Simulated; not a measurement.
# Ba3PbO (model cell, started as antiperovskite), mode at q = (-0.5, -0.5, -0.5) of 14.1i cm⁻¹, pattern of space group no. 167: energy from the parent against largest atomic shift, fitted and tested on a withheld row

System: Ba3PbO (model cell, started as antiperovskite), mode at q = (-0.5, -0.5, -0.5) of 14.1i cm⁻¹, pattern of space group no. 167, 2 Pb, 2 O and 6 Ba in the cell. Cell as run: a = 7.656, b = 7.656, c = 7.656 Å, angles 90.0, 60.0, 60.0°, 10 atoms. From the study “Ba3PbO (model cell, started as antiperovskite): a soft mode frozen in”.

Method: DFT PBEsol, scalar-relativistic, plane waves, PAW; PAW set soft_1. Settings shared by all rows: cutoff 420 eV, Methfessel-Paxton occupations, smearing width 0.2 eV. How so shallow a well moves with the k mesh was not tested. Each path keeps the symmetry of its pattern, so a lower phase may lie along a pattern not tried. An optical mode within 15 cm⁻¹ of zero is at the mercy of small errors in the force constants, and even its sign is uncertain. Spin-orbit coupling is left out, which can matter for the heavy elements here. The starting cell was built on a prototype and not taken from a measurement, so the phase need not exist.

Results; the value marked ? is withheld:

```tsv
largest atomic shift (Å)	energy from the parent (meV/atom)
0	0.00
0.04	-0.05
0.08	?
0.14	-0.34
0.22	0.06
0.32	3.56
0.45	18.92
```

Choose a law, fit it, and give the withheld energy from the parent (largest atomic shift = 0.08 Å).

**Law.** Measured from the parent, where it is zero, the energy is expanded in even powers of the amplitude, as for a mode whose two signs are alike. In symbols, E = c2 u² + c4 u⁴ + c6 u⁶, with energy from the parent in meV/atom.

**Fit.** Least squares on 5 rows gives c2 = -30.0247, c4 = 656.392 and c6 = -230.765.

```tsv
largest atomic shift (Å)	computed	fit	computed − fit
0.04	-0.05	-0.046	-0.004
0.14	-0.34	-0.338	-0.002
0.22	0.06	0.058	0.002
0.32	3.56	3.560	0.000
0.45	18.92	18.920	0.000
```

The quadratic term is negative, so the parent is unstable along this mode; the fit's minimum lies at u = 0.152 Å, 0.346 meV/atom down.

**Prediction.** At largest atomic shift = 0.08 Å the law predicts -0.165 meV/atom. The computed value is -0.17 meV/atom, within one unit of its last digit of the prediction. The row lies between fitted rows, so this is an interpolation. The miss is of the size of the rounding of the printed values.

Measured cost of this study's runs, whether or not they are used above (PBEsol, Ba3PbO, cutoff 420 eV), all on 8 threads of Arm Neoverse V1, shared host:

| run | atoms | k-mesh | q-mesh | runs | wall time |
| --- | --- | --- | --- | --- | --- |
| SCF | 5 | 4×4×4 | – | 1 | 1.1 s |
| cell relaxation | 5 | 6×6×6 | – | 1 | 9 s |
| cell relaxation | 5 | 8×8×8 | – | 2 | 4.1 to 5.5 s each |
| DFPT phonons | 5 | 8×8×8 | – | 1 | 53 s |
| DFPT phonons | 5 | 8×8×8 | 2×2×2 | 1 | 4 min |
| SCF | 10 | 8×8×8 | – | 14 | 7.5 to 21 s each |
| cell relaxation | 10 | 8×8×8 | – | 2 | 35 s to 1.7 min each |
| DFPT phonons | 10 | 8×8×8 | – | 1 | 39 min |

[Logs are printed without paths, hosts, clocks, repeated set-up lines and the standing remarks that a program may print on its own settings, such as how far it seeks lower states.]

[Hosts, paths, dates, database ids (printed as entryN), source tags and the programs' standing remarks are cut or masked in the printed files.]
